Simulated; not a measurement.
## Scatterers in a linear Rh chain

Wanted: T(E), conductance and thermopower of the chain with each of a few defects.

Calculated with an electronic-structure code; DFT PBEsol, plane waves, PAW; relaxation of a chain's period, in the first sound run; inputs show where later runs differ.

## Step 1: The starting structure

The cell holds 1 atom: 1 Rh. Cell: a = 7.500 Å, b = 7.500 Å, c = 2.641 Å, α = 90.0°, β = 90.0°, γ = 90.0°. Vacuum lies along a and b. The structure's axis is c.

## Step 2: Relaxation of atoms and period

Band widths follow the bond lengths, so the chain is relaxed first. The atoms and the third cell vector are free; the box across stays fixed as vacuum. Moments are seeded so that a magnetic state can form if it lies lower. A Fermi-Dirac smearing is set since the result may be a metal. The pressure printed is a third of the stress's trace over the whole box, vacuum included; only the stress along the axis is relaxed.

The input, input.yaml:

```yaml
crystal:
  lattice:
    - [7.5, 0.0, 0.0]
    - [0.0, 7.5, 0.0]
    - [0.0, 0.0, 2.6412]
  atoms:
    - { symbol: Rh, position: [0.5, 0.5, 0.0], spin: 1.0 }
magnetization:
  spin_polarized: true
kpoints:
  mp_grid: { grid: [1, 1, 31] }
scf:
  occupations: { method: fermi_dirac, width: 0.05 }
hamiltonian:
  xc: pbesol
relax:
  cell: { fix: [a, b, alpha, beta, gamma] }
  max_steps: 60
```

Command:

```console
dft run input.yaml --threads 4 --pin off --max-ram 8192MiB --backend cpu --events-out ev --progress --plain --runs-dir out
```

Numbers of over 12 decimals in the logs are rounded to 6 here.

Output:

```text
Engine: dft, x86_64-unknown-linux-gnu
Pseudopotentials: kind: paw
Pseudopotential: Rh, paw, valence charge 17, recommended cutoff 420 eV (normal), Rh.paw
Functional definition: PBEsol
  exchange = pbesol_x
  correlation = pbesol_c
Crystal: 1 atoms, lattice volume = 148.567 Å³
Basis set: ecut = 420 eV, 2929 PW (Γ), exchange–correlation on 108×108×36 points (8 copies of the dense FFT grid, shifted against one another)
Bands: 13, of which v1, the nominal top of the filled ones, is band 9 counted from 1 (8 counted from 0)
Symmetry: 16 space group operations
Space group: P4/mmm (ITA 123), of the structure as read, at distance tolerance 5.3e-5 Å
Magnetic group: BNS 123.339 (UNI 999), of the structure as read, at distance tolerance 5.3e-5 Å
k-points: 16 of 31
Non-local potential: Rh, projectors of the file, l = 0: 3, l = 1: 2, l = 2: 2, l = 3: 1
PAW form: soft (Blöchl's): semilocal exchange-correlation on the pseudo side does not see the compensation charge
PAW frozen core: Rh, regenerated for the run's functional, and the local potential with it (the file was generated under x = pbe(κ = 0.804, μ = 0.219515), c = pbe(β = 0.066725))
PAW one-centre angular grid: Rh, 590 points (default); XC on 64 Gauss nodes
Initial density: superposition of atomic densities (neutral atoms: chi_scale 0, normalization atom)
Starting moments: Σ|m| = 1 μB on 1 of 1 site
Initial wavefunctions: pseudopotential atomic-orbital guess
Functional: x = pbesol(κ = 0.804, μ = 0.123457), c = pbesol(β = 0.046)
iter 1 solved again at ethr=1.09e-3 eV; its pass at ethr=3.10e-3 eV (dr2=1.86e-1 eV) is discarded
SCF iter   1: F=—  HF=-6334.227310 eV  |F-HF|=—  |Δ(HF+E_count)|=         —  Δρ=1.03e-2 (↑1.03e-2 ↓8.53e-3)  dr2=1.90e-1  dr2_m=2.31e-2  M=1.127 μB ∫|m|=1.127 μB  β_m=0.30  ethr=1.09e-3  ⟨swp⟩=1.0  Hψ=2815  notcnv=0
Mixer restart at iter 1: flushing history
preconditioner: auto → LDOS  [metal: Δε(μ)=0.003 eV  Ē_g=5.299 eV  σ=0.050 eV  W_gap=0.01  n_scr=20 (ndim 8)  ℏωp=9.1 eV  f_vac=0.687  D(μ)=5.89/eV (n_scr^D=54)]
spin=Collinear: LDOS preconditioning applied to the charge; magnetization (m = ρ↑ − ρ↓) channel mixes plain (no charge-response kernel on spin).
SCF iter   2: F=—  HF=-6334.311870 eV  |F-HF|=—  |Δ(HF+E_count)|=         —  Δρ=1.59e-2 (↑1.28e-2 ↓1.59e-2)  dr2=5.46e-2  dr2_m=2.68e-1  M=1.802 μB ∫|m|=1.802 μB  β_m=0.30  ethr=1.09e-3  ⟨swp⟩=2.0  Hψ=467  notcnv=0
Mixer restart at iter 2: flushing history
SCF iter   3: F=—  HF=-6334.291996 eV  |F-HF|=—  |Δ(HF+E_count)|=   1.99e-2  Δρ=1.19e-2 (↑1.04e-2 ↓1.19e-2)  dr2=2.22e-2  dr2_m=1.65e-1  M=1.870 μB ∫|m|=1.870 μB  β_m=0.65  ethr=3.21e-4  ⟨swp⟩=2.0  Hψ=544  notcnv=0
SCF iter   4: F=—  HF=-6334.283467 eV  |F-HF|=—  |Δ(HF+E_count)|=   8.53e-3  Δρ=1.84e-3 (↑1.84e-3 ↓9.72e-4)  dr2=1.68e-3  dr2_m=2.39e-3  M=1.976 μB ∫|m|=1.976 μB  β_m=0.60  ethr=1.31e-4  ⟨swp⟩=2.5  Hψ=754  notcnv=0
SCF iter   5: F=—  HF=-6334.282815 eV  |F-HF|=—  |Δ(HF+E_count)|=   6.52e-4  Δρ=5.82e-4 (↑3.63e-4 ↓5.82e-4)  dr2=3.55e-4  dr2_m=2.50e-4  M=1.971 μB ∫|m|=1.972 μB  β_m=0.80  ethr=9.86e-6  ⟨swp⟩=2.7  Hψ=849  notcnv=0
SCF iter   6: F=—  HF=-6334.283063 eV  |F-HF|=—  |Δ(HF+E_count)|=   2.48e-4  Δρ=2.28e-4 (↑2.10e-4 ↓2.28e-4)  dr2=6.74e-5  dr2_m=5.50e-5  M=1.974 μB ∫|m|=1.974 μB  β_m=0.90  ethr=2.09e-6  ⟨swp⟩=2.1  Hψ=611  notcnv=0
SCF iter   7: F=—  HF=-6334.283152 eV  |F-HF|=—  |Δ(HF+E_count)|=   8.86e-5  Δρ=5.88e-5 (↑5.47e-5 ↓5.88e-5)  dr2=9.24e-6  dr2_m=2.81e-6  M=1.976 μB ∫|m|=1.976 μB  β_m=0.95  ethr=3.96e-7  ⟨swp⟩=2.0  Hψ=676  notcnv=0
SCF iter   8: F=—  HF=-6334.283155 eV  |F-HF|=—  |Δ(HF+E_count)|=   3.42e-6  Δρ=2.30e-5 (↑4.30e-6 ↓2.30e-5)  dr2=1.47e-7  dr2_m=2.00e-7  M=1.977 μB ∫|m|=1.977 μB  β_m=0.98  ethr=5.44e-8  ⟨swp⟩=2.0  Hψ=647  notcnv=0
SCF iter   9: F=—  HF=-6334.283156 eV  |F-HF|=—  |Δ(HF+E_count)|=   2.73e-7  Δρ=1.63e-5 (↑1.87e-6 ↓1.63e-5)  dr2=6.93e-8  dr2_m=1.03e-7  M=1.977 μB ∫|m|=1.977 μB  β_m=0.99  ethr=8.63e-10  ⟨swp⟩=2.4  Hψ=683  notcnv=0
SCF iter  10: F=—  HF=-6334.283156 eV  |F-HF|=—  |Δ(HF+E_count)|=   1.74e-7  Δρ=6.59e-6 (↑1.58e-6 ↓6.59e-6)  dr2=2.50e-8  dr2_m=1.31e-8  M=1.977 μB ∫|m|=1.977 μB  β_m=0.99  ethr=4.08e-10  ⟨swp⟩=2.0  Hψ=707  notcnv=0
SCF iter  11: F=-6334.283156 eV  HF=-6334.283156 eV  |F-HF|=3.22e-9  |Δ(HF+E_count)|=   2.31e-8  Δρ=8.89e-7 (↑7.65e-7 ↓8.89e-7)  dr2=1.42e-9  dr2_m=4.55e-10  M=1.977 μB ∫|m|=1.977 μB  ethr=1.47e-10  ⟨swp⟩=1.9  Hψ=1391  notcnv=0
SCF 1 converged in 11 iterations: F = -6334.283156 eV  dr2 = 1.42e-9
  greatest PAW one-centre occupation: 1.000 electrons in one spin orbital (limit 2), on the Rh atom at site 0 (counted from 0), in its partial waves of l = 0
relax step   1: F+E_penalty+E_count = -6334.28315577 eV  Δ(F+E_penalty+E_count) = +0.000e0 eV  max|allowed force component| = 0.000e0 eV/Å  Δτ_max = 0.0000 Å  P = -1.787 GPa  Ω = 148.567 Å³  fix = [a, b, alpha, beta, gamma]  reactions: a -0.130, b -0.130 GPa  (11 SCF iters, dr2 threshold 1.00e-7 eV, accepted)
Crystal: 1 atoms, lattice volume = 141.325 Å³
Basis set: ecut = 420 eV, 2769 PW (Γ), exchange–correlation on 108×108×36 points (8 copies of the dense FFT grid, shifted against one another)
Initial density: handed on by an earlier stage of this run
Starting moments: Σ|m| = 1 μB on 1 of 1 site; this step starts from the density that it was given
Initial wavefunctions: those handed on with the density
iter 1 solved again at ethr=2.01e-4 eV; its pass at ethr=3.10e-3 eV (dr2=3.41e-2 eV) is discarded
SCF iter   1: F=—  HF=-6334.558093 eV  |F-HF|=—  |Δ(HF+E_count)|=         —  Δρ=1.43e-2 (↑1.43e-2 ↓9.41e-3)  dr2=3.47e-2  dr2_m=1.70e-1  M=1.362 μB ∫|m|=1.363 μB  β_m=0.30  ethr=2.01e-4  ⟨swp⟩=1.0  Hψ=2989  notcnv=0
preconditioner: auto → LDOS  [metal: Δε(μ)=0.033 eV  Ē_g=5.797 eV  σ=0.050 eV  W_gap=0.16  n_scr=20 (ndim 8)  ℏωp=9.4 eV  f_vac=0.702  D(μ)=4.67/eV (n_scr^D=24)]
spin=Collinear: LDOS preconditioning applied to the charge; magnetization (m = ρ↑ − ρ↓) channel mixes plain (no charge-response kernel on spin).
SCF iter   2: F=—  HF=-6334.542308 eV  |F-HF|=—  |Δ(HF+E_count)|=   1.58e-2  Δρ=1.09e-2 (↑1.09e-2 ↓7.99e-3)  dr2=1.46e-2  dr2_m=1.09e-1  M=1.300 μB ∫|m|=1.300 μB  β_m=0.60  ethr=2.01e-4  ⟨swp⟩=2.2  Hψ=520  notcnv=0
SCF iter   3: F=—  HF=-6334.531928 eV  |F-HF|=—  |Δ(HF+E_count)|=   1.04e-2  Δρ=2.92e-3 (↑2.92e-3 ↓2.44e-3)  dr2=2.37e-3  dr2_m=7.60e-3  M=1.018 μB ∫|m|=1.019 μB  β_m=0.74  ethr=8.57e-5  ⟨swp⟩=2.4  Hψ=792  notcnv=0
[...]
SCF iter   8: F=-6334.833126 eV  HF=-6334.833126 eV  |F-HF|=4.10e-10  |Δ(HF+E_count)|=   1.15e-8  Δρ=1.85e-6 (↑3.40e-7 ↓1.85e-6)  dr2=1.64e-9  dr2_m=1.01e-9  M=0.389 μB ∫|m|=0.389 μB  β_m=0.98  ethr=6.85e-11  ⟨swp⟩=1.8  Hψ=1325  notcnv=0
SCF iter   9: F=-6334.833126 eV  HF=-6334.833126 eV  |F-HF|=1.36e-11  |Δ(HF+E_count)|=  1.36e-10  Δρ=1.18e-7 (↑6.64e-8 ↓1.18e-7)  dr2=7.31e-12  dr2_m=5.95e-12  M=0.389 μB ∫|m|=0.389 μB  ethr=9.65e-12  ⟨swp⟩=1.7  Hψ=1154  notcnv=0
SCF 3 converged in 9 iterations: F = -6334.833126 eV  dr2 = 7.31e-12
relax step   3: F+E_penalty+E_count = -6334.83312612 eV  Δ(F+E_penalty+E_count) = -2.930e-1 eV  max|allowed force component| = 0.000e0 eV/Å  Δτ_max = 0.0000 Å  P = -1.968 GPa  Ω = 134.082 Å³  energy of the carried Pulay correction = +5.451e-4 eV  fix = [a, b, alpha, beta, gamma]  reactions: a -0.141, b -0.141 GPa  (9 SCF iters, dr2 threshold 1.00e-7 eV, accepted)
[...]
relax step   4: F+E_penalty+E_count = -6335.01405339 eV  Δ(F+E_penalty+E_count) = -1.809e-1 eV  max|allowed force component| = 0.000e0 eV/Å  Δτ_max = 0.0000 Å  P = -0.734 GPa  Ω = 126.840 Å³  energy of the carried Pulay correction = +8.304e-4 eV  fix = [a, b, alpha, beta, gamma]  reactions: a -0.145, b -0.145 GPa  (9 SCF iters, dr2 threshold 1.00e-7 eV, accepted)
[...]
relax step   5: F+E_penalty+E_count = -6335.02407296 eV  Δ(F+E_penalty+E_count) = -1.002e-2 eV  max|allowed force component| = 0.000e0 eV/Å  Δτ_max = 0.0000 Å  P = +0.311 GPa  Ω = 123.111 Å³  energy of the carried Pulay correction = +9.810e-4 eV  fix = [a, b, alpha, beta, gamma]  reactions: a -0.148, b -0.148 GPa  (9 SCF iters, dr2 threshold 1.00e-7 eV, accepted)
[...]
relax step   6: F+E_penalty+E_count = -6335.02897937 eV  Δ(F+E_penalty+E_count) = -4.906e-3 eV  max|allowed force component| = 0.000e0 eV/Å  Δτ_max = 0.0000 Å  P = -0.088 GPa  Ω = 124.400 Å³  energy of the carried Pulay correction = +9.286e-4 eV  fix = [a, b, alpha, beta, gamma]  reactions: a -0.147, b -0.147 GPa  (9 SCF iters, dr2 threshold 1.00e-7 eV, accepted)
Basis set: ecut = 420 eV, 2463 PW (Γ), exchange–correlation on 108×108×30 points (8 copies of the dense FFT grid, shifted against one another)
Initial wavefunctions: pseudopotential atomic-orbital guess (no wavefunctions were taken with the density)
iter 1 solved again at ethr=3.93e-7 eV; its pass at ethr=3.10e-3 eV (dr2=6.68e-5 eV) is discarded
SCF iter   1: F=—  HF=-6335.026581 eV  |F-HF|=—  |Δ(HF+E_count)|=         —  Δρ=1.95e-4 (↑1.75e-4 ↓1.95e-4)  dr2=2.93e-5  dr2_m=5.44e-7  M=0.335 μB ∫|m|=0.335 μB  β_m=0.65  ethr=3.93e-7  ⟨swp⟩=3.1  Hψ=3482  notcnv=0
preconditioner: auto → LDOS  [metal: Δε(μ)=0.011 eV  Ē_g=7.011 eV  σ=0.050 eV  W_gap=0.05  n_scr=8 (ndim 8)  ℏωp=10.0 eV  f_vac=0.704  D(μ)=3.40/eV (n_scr^D=20)]
spin=Collinear: LDOS preconditioning applied to the charge; magnetization (m = ρ↑ − ρ↓) channel mixes plain (no charge-response kernel on spin).
SCF iter   2: F=—  HF=-6335.026582 eV  |F-HF|=—  |Δ(HF+E_count)|=   3.49e-7  Δρ=6.76e-5 (↑5.51e-5 ↓6.76e-5)  dr2=2.50e-6  dr2_m=1.98e-6  M=0.337 μB ∫|m|=0.337 μB  β_m=0.46  ethr=1.72e-7  ⟨swp⟩=2.5  Hψ=650  notcnv=0
SCF iter   3: F=—  HF=-6335.026584 eV  |F-HF|=—  |Δ(HF+E_count)|=   1.81e-6  Δρ=4.17e-5 (↑4.13e-5 ↓4.17e-5)  dr2=9.25e-7  dr2_m=1.03e-6  M=0.337 μB ∫|m|=0.337 μB  β_m=0.73  ethr=1.47e-8  ⟨swp⟩=1.8  Hψ=509  notcnv=0
SCF iter   4: F=—  HF=-6335.026586 eV  |F-HF|=—  |Δ(HF+E_count)|=   2.09e-6  Δρ=2.18e-5 (↑9.57e-6 ↓2.18e-5)  dr2=1.52e-7  dr2_m=2.17e-7  M=0.338 μB ∫|m|=0.338 μB  β_m=0.86  ethr=5.44e-9  ⟨swp⟩=2.0  Hψ=664  notcnv=0
SCF iter   5: F=—  HF=-6335.026586 eV  |F-HF|=—  |Δ(HF+E_count)|=   1.00e-7  Δρ=6.99e-6 (↑6.11e-6 ↓6.99e-6)  dr2=3.89e-8  dr2_m=2.89e-8  M=0.338 μB ∫|m|=0.338 μB  β_m=0.81  ethr=8.95e-10  ⟨swp⟩=2.0  Hψ=670  notcnv=0
SCF iter   6: F=—  HF=-6335.026586 eV  |F-HF|=—  |Δ(HF+E_count)|=   2.23e-8  Δρ=1.01e-6 (↑1.01e-6 ↓7.19e-7)  dr2=7.99e-10  dr2_m=4.21e-10  M=0.338 μB ∫|m|=0.338 μB  β_m=0.90  ethr=2.29e-10  ⟨swp⟩=2.1  Hψ=664  notcnv=0
SCF iter   7: F=—  HF=-6335.026586 eV  |F-HF|=—  |Δ(HF+E_count)|=   1.07e-7  Δρ=4.28e-7 (↑1.66e-7 ↓4.28e-7)  dr2=1.25e-10  dr2_m=4.82e-11  M=0.338 μB ∫|m|=0.338 μB  β_m=0.93  ethr=4.70e-12  ⟨swp⟩=2.2  Hψ=677  notcnv=0
SCF iter   8: F=—  HF=-6335.026586 eV  |F-HF|=—  |Δ(HF+E_count)|=  8.37e-11  Δρ=7.46e-8 (↑5.87e-8 ↓7.46e-8)  dr2=8.30e-12  dr2_m=1.38e-12  M=0.338 μB ∫|m|=0.338 μB  β_m=0.84  ethr=1.00e-12  ⟨swp⟩=2.5  Hψ=657  notcnv=0
SCF iter   9: F=-6335.026586 eV  HF=-6335.026586 eV  |F-HF|=9.09e-13  |Δ(HF+E_count)|=  5.46e-12  Δρ=4.08e-8 (↑2.26e-8 ↓4.08e-8)  dr2=1.72e-12  dr2_m=4.78e-13  M=0.338 μB ∫|m|=0.338 μB  ethr=1.00e-12  ⟨swp⟩=3.9  Hψ=1637  notcnv=0
SCF 7 converged in 9 iterations: F = -6335.026586 eV  dr2 = 1.72e-12
relax step   7: F+E_penalty+E_count = -6335.02658592 eV  Δ(F+E_penalty+E_count) = +2.393e-3 eV  max|allowed force component| = 0.000e0 eV/Å  Δτ_max = 0.0000 Å  P = -0.086 GPa  Ω = 124.400 Å³  fix = [a, b, alpha, beta, gamma]  reactions: a -0.143, b -0.143 GPa  stress off target by 2.94e-2 GPa on what of the cell is left free  SCF on the basis re-selected at this cell (its energy is not comparable with the rows above)  (9 SCF iters)
basis re-selected at this cell: Δ(F+E_penalty+E_count) = +2.393e-3 eV, ΔP = +0.003 GPa vs the last step (what re-selecting the basis moved, of the pressure what is left beyond the Pulay correction that the steps carried, after the strain that the cell walked since its last selection, with what the two solves' SCF thresholds leave and, on support functions, any second-order correction that the steps lacked; it is no measure of the basis error at this ecutwfc). The dense FFT grid was sized anew with the basis: this SCF ran on 54×54×15 points, the steps before it on 54×54×18, so part of this shift can come from that change (see relax.cell in the input reference). [rest of the remark cut]
SCF converged after 9 iterations
Magnetization: 0.3382 μB (8.6691 up, 8.3309 down)
Absolute magnetization: 0.3383 μB (∫|ρ↑−ρ↓|, with the PAW one-centre terms)
Spin contamination: 0.0018 ħ² per cell (⟨S²⟩ above its minimum at these occupations)
Per-site moments (μB) at R_I (Å): [(0.252280, 0.912265)]
Free energy (F): -6335.026586 eV
Harris-Foulkes:  -6335.026586 eV  (|F-HF|=9.09e-13)
Internal energy: -6335.000641 eV  (E = F + TS)
E sigma→0 (E₀):  -6335.013613 eV
Entropy (-TS):   -0.025945 eV (-25.945 meV/atom)
Fermi energy:    -2.374542 eV
--- Per-component energies (eV) ---
  E_band       = -487.813322
  E_kinetic    = 573.388582
  E_local      = -5408.732760  (includes V_loc(G=0)·N_el)
  E_nonlocal   = 362.983291
  E_hartree    = 2266.596836
  E_xc         = -216.566915
  E_vxc        = -272.461987  (∫ρ·V_xc dr)
  E_paw        = -3526.715276  (= ΣΔE_a)
  E_vpaw       = -276.184893  (= ΣTr[D̂ρ^β])
  E_aug_tail   = 0.000862  (compensation charges beyond the density's cutoff)
  E_ewald      = -386.231461
  E_core_change = 0.276200  (= ΣΔE_core)
  E_smearing   = -0.025945  (= −TS)
  E_closure    = -0.000000  (closes the sum)
  Σ components = -6335.026586   (vs F -6335.026586, Δ=0.00e0)
--- Forces (eV/Å), atoms counted from 1 ---
  atom   1  Rh     0.00000000    -0.00000000     0.00000000
  max |Σ_I F_I| component: 2.52e-29 eV/Å
--- Stress (GPa, compression-positive) ---
       -0.143132       0.000000       0.000000
        0.000000      -0.143132       0.000000
        0.000000       0.000000       0.029410
  P = ⅓ Tr σ = -0.0856 GPa (-0.856 kbar)
--- Relaxed structure (6 steps of the walk, 6 accepted, 1 SCFs on fresh bases) ---
  F+E_penalty+E_count = -6335.02658592 eV   max|allowed force component| = 0.000e0 eV/Å   (the final SCF, on the basis selected at the relaxed cell)
  cell:  # Å, volume = 124.3998 Å³
    - [7.5, 0.0, 0.0]
    - [0.0, 7.5, 0.0]
    - [0.0, 0.0, 2.211551]
  atoms:
    - { symbol: Rh, position: [0.5, 0.5, 0.0] }
```

Run time: 15 s. Hardware: 4 threads of Intel Xeon Platinum 8259CL at 2.50GHz (Skylake/Cascade Lake), shared host; peak memory 0.48 GiB; 39 s of CPU time.

The steps of the relaxation:

```
step  energy less that of the first step (eV)  largest force component (eV/Å)  pressure (GPa)  volume (Å³)
   1                                   0.0000                          0.0000           -1.79       148.57
   2                                  -0.2570                          0.0000           -2.39       141.32
   3                                  -0.5500                          0.0000           -1.97       134.08
   4                                  -0.7309                          0.0000           -0.73       126.84
   5                                  -0.7409                          0.0000            0.31       123.11
   6                                  -0.7458                          0.0000           -0.09       124.40
  7*                                  -0.7434                          0.0000           -0.09       124.40
```

Relaxation steps marked * repeat the geometry before them on a plane-wave basis chosen anew for their cell, so energy and pressure can jump there.

```
cell as run  before  after   change
      c (Å)   2.641  2.212  -16.3 %
```

Final coordinates:

```
Rh
1.0
     7.50000    0.00000    0.00000
     0.00000    7.50000    0.00000
     0.00000    0.00000    2.21155
Rh
1
Direct
  0.50000 0.50000 0.00000
```

Numbers from this step:

* energy at zero smearing: -6335.0136 eV
* total moment: 0.3382 μB
* absolute moment: 0.3383 μB
* cell length along the wire: 2.212 Å

Site moment by atom:

```
atom  site moment (μB)
 Rh1             0.252
```

The cell's length comes to 2.212 Å with an absolute moment of 0.34 μB a cell. That is -16 % against the start, more than a small adjustment.

The cell shrank by 16.3 % in its periodic edges.

(Part 1 of 5 ends here.)

[Logs are printed without paths, hosts, clocks, repeated set-up lines and the standing remarks that a program may print on its own settings, such as how far it seeks lower states.]

[Hosts, paths, dates, database ids (printed as entryN), source tags and the programs' standing remarks are cut or masked in the printed files.]
